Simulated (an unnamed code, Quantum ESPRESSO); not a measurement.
# Al(100), 3 layers, 2×2 cell, Au on a top site: simulated STM images, part 3 of 4

Aim: filled- and empty-state images of Al(100), 3 layers, 2×2 cell, Au on a top site in the Tersoff-Hamann picture.

Quantum ESPRESSO 7.5; plane-wave DFT, PBE, GBRV ultrasoft pseudopotentials; geometry and cross-check by the unnamed code with PAW datasets.

So far. Step 2 (Relaxation with the unnamed code): The relaxation lowers the energy by 34 meV an atom. Held were the atoms numbered 1, 2, 3 and 4; the forces quoted are those on the free ones. Step 4 (Electrostatic potential): The vacuum slopes by 15 meV/Å, alike on both sides: the field of the images of an uncorrected polar slab, so these levels are no clean work functions.

### 5. Denser mesh at fixed density

An energy window needs more k-points and empty bands than the ground state, and tightly converged tails in the vacuum.

Contents of nscf.in:

```
&control
  prefix = 'nscf'
  outdir = './out'
  pseudo_dir = './pseudo'
  calculation = 'nscf'
/
&system
  ibrav = 0
  nat = 13
  ntyp = 2
  ecutwfc = 40
  ecutrho = 200
  occupations = 'smearing'
  smearing = 'gaussian'
  degauss = 0.01
  nbnd = 37
/
&electrons
  conv_thr = 1e-09
  mixing_beta = 0.4
  electron_maxstep = 120
  mixing_mode = 'local-TF'
  diago_full_acc = .true.
/
ATOMIC_SPECIES
  Al  26.9815  al_pbe_v1.uspp.F.UPF
  Au  196.9666  au_pbe_v1.uspp.F.UPF
CELL_PARAMETERS angstrom
  5.72756492760000 0.00000000000000 0.00000000000000
  0.00000000000000 5.72756492760000 0.00000000000000
  0.00000000000000 0.00000000000000 21.05000000000000
ATOMIC_POSITIONS crystal
  Al  0.000000000000 0.000000000000 0.356294536800
  Al  0.000000000000 0.500000000000 0.356294536800
  Al  0.500000000000 0.000000000000 0.356294536800
  Al  0.500000000000 0.500000000000 0.356294536800
  Al  0.255123683650 0.255123683650 0.447894170317
  Al  0.255123683650 0.744876316350 0.447894170317
  Al  0.744876316350 0.255123683650 0.447894170317
  Al  0.744876316350 0.744876316350 0.447894170317
  Al  0.000000000000 0.000000000000 0.526035620026
  Al  0.000000000000 0.500000000000 0.542965145037
  Al  0.500000000000 0.000000000000 0.542965145037
  Al  0.500000000000 0.500000000000 0.544416627286
  Au  0.000000000000 0.000000000000 0.637402213895
K_POINTS automatic
  8 8 1 0 0 0
```

The run is started by

```sh
cp -r out/scf.save out/nscf.save
cp out/scf.xml out/nscf.xml
OMP_NUM_THREADS=1 mpirun -n 4 pw.x -nk 1 -in nscf.in > nscf.out
```

The program printed:

```text
[banner, memory and clock lines left out]
Program PWSCF v.7.5 starts
[citation notice left out]

[...]
Message from routine setup:
[...]
bravais-lattice index     =            0
     lattice parameter (alat)  =      10.8235  a.u.
     unit-cell volume          =    4660.0303 (a.u.)^3
     number of atoms/cell      =           13
     number of atomic types    =            2
     number of electrons       =        47.00
     number of Kohn-Sham states=           37
     kinetic-energy cutoff     =      40.0000  Ry
     charge density cutoff     =     200.0000  Ry
     Exchange-correlation= SLA  PW   PBE  PBE
                           (   1   4   3   4   0   0   0)

[...]
PseudoPot. # 1 for Al read from file:
     ./pseudo/al_pbe_v1.uspp.F.UPF
     Pseudo is Ultrasoft + core correction, Zval =  3.0
     Generated by new atomic code, or converted to UPF format
     Using radial grid of  893 points,  3 beta functions with:
                l(1) =   0
                l(2) =   1
                l(3) =   2
     Q(r) pseudized with  8 coefficients,  rinner =    0.900   0.900   0.900
                                                       0.900   0.900

     PseudoPot. # 2 for Au read from file:
     ./pseudo/au_pbe_v1.uspp.F.UPF
     Pseudo is Ultrasoft + core correction, Zval = 11.0
     Generated by new atomic code, or converted to UPF format
     Using radial grid of  985 points,  7 beta functions with:
                l(1) =   0
                l(2) =   0
                l(3) =   1
                l(4) =   1
                l(5) =   2
                l(6) =   2
                l(7) =   3
     Q(r) pseudized with  6 coefficients,  rinner =    1.900   1.900   1.900
                                                       1.900   1.900   1.900
                                                       1.900

     atomic species   valence    mass     pseudopotential
     Al                3.00    26.98150     Al( 1.00)
     Au               11.00   196.96660     Au( 1.00)

      8 Sym. Ops. (no inversion) found

[...]
number of k points=    15  Gaussian smearing, width (Ry)=  0.0100
[...]
Dense  grid:   222647 G-vectors     FFT dimensions: (  50,  50, 180)

     Smooth grid:   159217 G-vectors     FFT dimensions: (  45,  45, 162)

     Check: negative core charge=   -0.000003

     The potential is recalculated from file :
     ./out/nscf.save/charge-density

     negative rho (up, down):  5.826E-04 0.000E+00
     Starting wfcs are   57 randomized atomic wfcs

     Band Structure Calculation
     Davidson diagonalization with overlap

     ethr =  2.13E-12,  avg # of iterations = 74.9

     End of band structure calculation

          k = 0.0000 0.0000 0.0000 ( 19917 PWs)   bands (ev):

   -10.7112  -8.3841  -6.5351  -6.2574  -6.1883  -6.1883  -5.4286  -4.6697
    -4.3420  -4.3420  -4.1264  -3.6091  -3.5038  -3.5038  -3.4316  -3.3535
    -2.6304  -2.5606  -2.5606  -1.3922  -1.1605  -0.8687  -0.7735  -0.3280
    -0.3280   0.1089   0.1089   0.1189   1.1975   1.3147   1.7746   1.9452
     2.6698   2.7507   2.7507   3.0403   3.0403

          k = 0.0000 0.1250 0.0000 ( 19896 PWs)   bands (ev):

   -10.6411  -8.3186  -7.3182  -6.3318  -6.1214  -5.4867  -5.1386  -4.9994
    -4.4702  -4.3211  -3.9798  -3.8122  -3.5043  -3.4084  -3.4039  -3.1085
    -2.9968  -2.7286  -2.5183  -1.5216  -0.9049  -0.7690  -0.7581  -0.7039
    -0.2926   0.0981   0.1460   0.8174   1.3196   1.7929   1.8604   1.9261
     2.2428   2.6793   2.7121   2.9256   3.4270

[...]
the Fermi energy is    -0.1838 ev
     (compare with:    -0.3198 eV, computed in scf)

[...]
```

This step gave:

| Item | Value |
| --- | --- |
| Fermi energy | -0.1838 eV |

### 6. Image for the window -0.5 to 0 eV

plot_num = 10 sums |ψ|² between emin and emax. In the Tersoff-Hamann picture the current is taken as proportional to this sum, best at low bias; filled states show at negative sample bias.

Contents of ildos0.in:

```
&inputpp
  prefix = 'nscf'
  outdir = './out'
  filplot = 'ildos0.dat'
  plot_num = 10
  emin = -0.6838
  emax = -0.1838
/
```

The run is started by

```sh
OMP_NUM_THREADS=1 mpirun -n 4 pp.x -in ildos0.in > ildos0.out
```

The program printed:

```text
[banner, memory and clock lines left out]
Program POST-PROC v.7.5 starts

          URL

     ./out/nscf.save/

     IMPORTANT: XC functional enforced from input :
     Exchange-correlation= PBE
                           (   1   4   3   4   0   0   0)
     Any further DFT definition will be discarded
     Please, verify this is what you really want

     Check: negative core charge=   -0.000003

     negative rho (up, down):  5.826E-04 0.000E+00

     Calling punch_plot, plot_num =  10
     Writing data to file  ildos0.dat
     Message from routine chdens:
     namelist plot not found or invalid, exiting
```

Read from the output:

- corrugation, -0.5 to 0 eV, current set at 2.5 Å: 1.493 Å
- decay constant κ of the states from -0.5 to 0 eV (the density falls as exp(−2κz)): 1.143 Å⁻¹

Window -0.5 to 0 eV. Table of planar mean of the window's density by height over the top atom:

| height over the top atom (Å) | planar mean of the window's density (e/Å³) |
| --- | --- |
| 1.50 | 6.3e-4 |
| 1.70 | 4.2e-4 |
| 1.90 | 2.8e-4 |
| 2.10 | 1.8e-4 |
| 2.30 | 1.2e-4 |
| 2.50 | 7.5e-5 |
| 2.70 | 4.8e-5 |
| 2.90 | 3.1e-5 |
| 3.10 | 1.9e-5 |
| 3.30 | 1.2e-5 |
| 3.50 | 7.8e-6 |
| 3.70 | 4.9e-6 |
| 3.90 | 3.0e-6 |
| 4.10 | 1.9e-6 |
| 4.30 | 1.3e-6 |
| 4.50 | 8.6e-7 |
| 4.70 | 5.8e-7 |
| 4.90 | 3.5e-7 |

Density over a1 and a2. Window -0.5 to 0 eV about the Fermi level; constant height, 2.5 Å over the top atom.

Ten even steps from '_' (0.08 × 1e-4 e/Å³) to '@' (3.37 × 1e-4 e/Å³):
```
@@@@%%##**++--::::..____________..::::--++**##%%@@
@@%%%%##++==--::....____________....::--==++##%%%%
######**++==--::....____________....::--==++**####
****++++==--::....________________....::--==++++**
++++====--::::....________________....::::--====++
--------::::....____________________....::::------
::::::::......________________________......::::::
::::........____________________________........::
........____________________________________......
__________________________________________________
__________________________________________________
__________________________________________________
__________________________________________________
__________________________________________________
__________________________________________________
........____________________________________......
::::........____________________________........::
::::::::......________________________......::::::
--------::::....____________________....::::------
++++====--::::....________________....::::--====++
****++++==--::....________________....::--==++++**
######**++==--::....____________....::--==++**####
@@%%%%##++==--::....____________....::--==++##%%%%
@@@@%%##**++--::::..____________..::::--++**##%%@@
@@@@@@##**++--::::..____________..::::--++**##@@@@
```
Columns: a1 from 0 to 0.96; rows upwards: a2 from 0 to 0.96.

Tip height over the top atom over a1 and a2. Window -0.5 to 0 eV about the Fermi level; constant current, set by the mean density at 2.5 Å.

Values in Å, 12 rows by 16 columns, each cell a mean:
```
3.07 3.04 2.97 2.85 2.69 2.46 2.20 1.95 1.89 2.04 2.29 2.55 2.75 2.90 3.00 3.06
2.97 2.95 2.87 2.75 2.58 2.34 2.09 1.86 1.81 1.94 2.17 2.43 2.64 2.80 2.91 2.96
2.80 2.77 2.69 2.56 2.37 2.13 1.92 1.75 1.71 1.80 1.98 2.22 2.45 2.61 2.73 2.78
2.53 2.50 2.41 2.27 2.09 1.89 1.74 1.66 1.65 1.68 1.79 1.97 2.15 2.32 2.45 2.52
2.18 2.15 2.06 1.95 1.82 1.71 1.66 1.65 1.64 1.65 1.67 1.74 1.86 1.99 2.10 2.16
1.94 1.91 1.84 1.76 1.69 1.65 1.64 1.64 1.64 1.64 1.65 1.66 1.71 1.79 1.87 1.92
2.02 1.99 1.91 1.82 1.73 1.66 1.65 1.65 1.64 1.65 1.65 1.68 1.76 1.85 1.95 2.00
2.35 2.32 2.23 2.10 1.93 1.78 1.69 1.65 1.65 1.66 1.71 1.84 1.99 2.15 2.27 2.34
2.67 2.64 2.55 2.42 2.23 2.01 1.82 1.70 1.67 1.73 1.88 2.09 2.30 2.47 2.59 2.66
2.89 2.87 2.79 2.67 2.48 2.24 2.01 1.80 1.76 1.87 2.08 2.33 2.55 2.72 2.83 2.88
3.03 3.00 2.93 2.81 2.64 2.40 2.15 1.91 1.85 1.99 2.23 2.50 2.71 2.86 2.97 3.01
3.09 3.06 2.98 2.87 2.71 2.48 2.22 1.98 1.92 2.06 2.31 2.57 2.77 2.92 3.02 3.08
```
Columns: a1 from 0 to 0.96; rows upwards: a2 from 0 to 0.96.

Density of the states in the window in the ca plane at fractional y = 0.000, with atoms of Al and Au within 0.2 Å of it.

Ten steps, logarithmic in the rise over the least value, from '0' (0.00 × 1e-2 Å⁻³) to '9' (6.50 × 1e-2 Å⁻³), each cell a mean:
```
01235676755666666464323577654321000000000000
01134567666666666655432466654321000000000000
00124566666666666666543355543210000000000000
00123456666666666666654444432110000000000000
00123566666666666666665443321100000000000000
01134566566666666666676543211000000000000000
01234665765666566648777643210000000000000000
01234665975665556549877653210000000000000000
01234566556666666655577643211000000000000000
01124566666666666666766543221000000000000000
00123456666666666666655443332100000000000000
00123566666666666666543345543210000000000000
00134567666666666665433456654311000000000000
01134676555666666554322576654321000000000000
01235676974666666486223687654321000000000000
```
Columns run along c (16.0 Å, from fractional 0.21 to 0.97 of the cell), rows up along a (5.7 Å). Atoms in or near the plane, at fractional coordinates: Al at (0.36, 0.00), Al at (0.36, 0.50), Al at (0.53, 0.00), Al at (0.54, 0.50), Au at (0.64, 0.00).

Shared out to the nearest atoms, the density of the states in the window (by size) has 95 % on Al; its largest share on one atom is 11 % (Al4), and it takes 10 of the 13 atoms to pass 80 %.

### 7. Image for the window 0 to 0.5 eV

Contents of ildos1.in:

```
&inputpp
  prefix = 'nscf'
  outdir = './out'
  filplot = 'ildos1.dat'
  plot_num = 10
  emin = -0.1838
  emax = 0.3162
/
```

The run is started by

```sh
OMP_NUM_THREADS=1 mpirun -n 4 pp.x -in ildos1.in > ildos1.out
```

Read from the output:

- corrugation, 0 to 0.5 eV, current set at 3.5 Å: 2.077 Å
- decay constant κ of the states from 0 to 0.5 eV (the density falls as exp(−2κz)): 0.9857 Å⁻¹

Window 0 to 0.5 eV. Planar mean of the window's density against height over the top atom:

| height over the top atom (Å) | planar mean of the window's density (e/Å³) |
| --- | --- |
| 1.50 | 0.00269 |
| 1.70 | 0.00193 |
| 1.90 | 0.00136 |
| 2.10 | 9.4e-4 |
| 2.30 | 6.4e-4 |
| 2.50 | 4.4e-4 |
| 2.70 | 3.0e-4 |
| 2.90 | 2.0e-4 |
| 3.10 | 1.4e-4 |
| 3.30 | 9.1e-5 |
| 3.50 | 6.1e-5 |
| 3.70 | 4.1e-5 |
| 3.90 | 2.8e-5 |
| 4.10 | 1.9e-5 |
| 4.30 | 1.3e-5 |
| 4.50 | 8.8e-6 |
| 4.70 | 6.0e-6 |
| 4.90 | 4.1e-6 |

Density over a1 and a2. Window 0 to 0.5 eV about the Fermi level; constant height, 2.5 Å over the top atom.

Ten even steps from '_' (0.03 × 1e-3 e/Å³) to '@' (2.02 × 1e-3 e/Å³):
```
@@@@%%##**==--::::....________....::::--==**##%%@@
%%%%##**++==--::....____________....::--==++**##%%
####****++==--::....____________....::--==++****##
****++++==--::......____________......::--==++++**
++======--::::....________________....::::--======
--------::::....____________________....::::------
::::::::......________________________......::::::
::::........____________________________........::
..........________________________________........
....____________________________________________..
__________________________________________________
__________________________________________________
__________________________________________________
__________________________________________________
....____________________________________________..
..........________________________________........
::::........____________________________........::
::::::::......________________________......::::::
--------::::....____________________....::::------
++======--::::....________________....::::--======
****++++==--::......____________......::--==++++**
####****++==--::....____________....::--==++****##
%%%%##**++==--::....____________....::--==++**##%%
@@@@%%##**==--::::....________....::::--==**##%%@@
@@@@%%##**++--::::....________....::::--++**##%%@@
```
Columns: a1 from 0 to 0.96; rows upwards: a2 from 0 to 0.96.

Density over a1 and a2. Window 0 to 0.5 eV about the Fermi level; constant height, 3.5 Å over the top atom.

Values in units of 1e-4 e/Å³, 12 rows by 16 columns, each cell a mean:
```
1.8 1.7 1.5 1.2 0.9 0.7 0.5 0.4 0.4 0.4 0.5 0.7 1.0 1.3 1.6 1.8
1.5 1.4 1.2 1.0 0.8 0.5 0.4 0.3 0.3 0.4 0.5 0.6 0.8 1.1 1.3 1.4
1.1 1.0 0.9 0.7 0.6 0.4 0.3 0.3 0.2 0.3 0.4 0.5 0.6 0.8 1.0 1.1
0.7 0.7 0.6 0.5 0.4 0.3 0.2 0.2 0.2 0.2 0.3 0.3 0.4 0.5 0.6 0.7
0.5 0.5 0.4 0.4 0.3 0.2 0.2 0.1 0.1 0.2 0.2 0.2 0.3 0.4 0.4 0.5
0.4 0.4 0.3 0.3 0.2 0.2 0.1 0.1 0.1 0.1 0.2 0.2 0.2 0.3 0.4 0.4
0.4 0.4 0.4 0.3 0.2 0.2 0.2 0.1 0.1 0.1 0.2 0.2 0.3 0.3 0.4 0.4
0.6 0.6 0.5 0.4 0.3 0.3 0.2 0.2 0.2 0.2 0.2 0.3 0.4 0.4 0.5 0.6
0.9 0.8 0.7 0.6 0.5 0.4 0.3 0.2 0.2 0.2 0.3 0.4 0.5 0.6 0.8 0.9
1.3 1.2 1.0 0.8 0.7 0.5 0.4 0.3 0.3 0.3 0.4 0.5 0.7 0.9 1.1 1.2
1.7 1.6 1.4 1.1 0.8 0.6 0.5 0.4 0.3 0.4 0.5 0.7 0.9 1.2 1.4 1.6
1.9 1.8 1.5 1.2 0.9 0.7 0.5 0.4 0.4 0.4 0.6 0.8 1.0 1.3 1.6 1.8
```
Columns: a1 from 0 to 0.96; rows upwards: a2 from 0 to 0.96.

Tip height over the top atom over a1 and a2. Window 0 to 0.5 eV about the Fermi level; constant current, set by the mean density at 3.5 Å.

Ten even steps from '0' (1.94 Å) to '9' (3.98 Å):
```
9999998877666666778899999
9999998877665566778899999
9999988877665566778889999
9999888776655556677888999
9998887766554455667788899
8888877765544445567778888
8888777665443344566777888
7777766654333333456667777
7777665544322223445566777
6666655433211112334556666
6666554432100001234455666
6655544332100001233445556
6655544332100001233445556
6666554432100001234455666
6666655433211112334556666
7777665544322223445566777
7777766654333333456667777
8888777665443344566777888
8888877765544445567778888
9998887766554455667788899
9999888776655556677888999
9999988877665566778889999
9999998877665566778899999
9999998877666666778899999
9999998877666666778899999
```
Columns: a1 from 0 to 0.96; rows upwards: a2 from 0 to 0.96.

(Part 3 of 4 ends here.)

[Logs are printed without paths, hosts, clocks, repeated set-up lines and the standing remarks that a program may print on its own settings, such as how far it seeks lower states.]

[Hosts, paths, dates, database ids (printed as entryN), source tags and the programs' standing remarks are cut or masked in the printed files.]

[Maps of the electrostatic potential energy from the unnamed code leave out the sawtooth potential of an applied field or a dipole correction, so their vacuum need not be flat; planar profiles and work functions include it.]
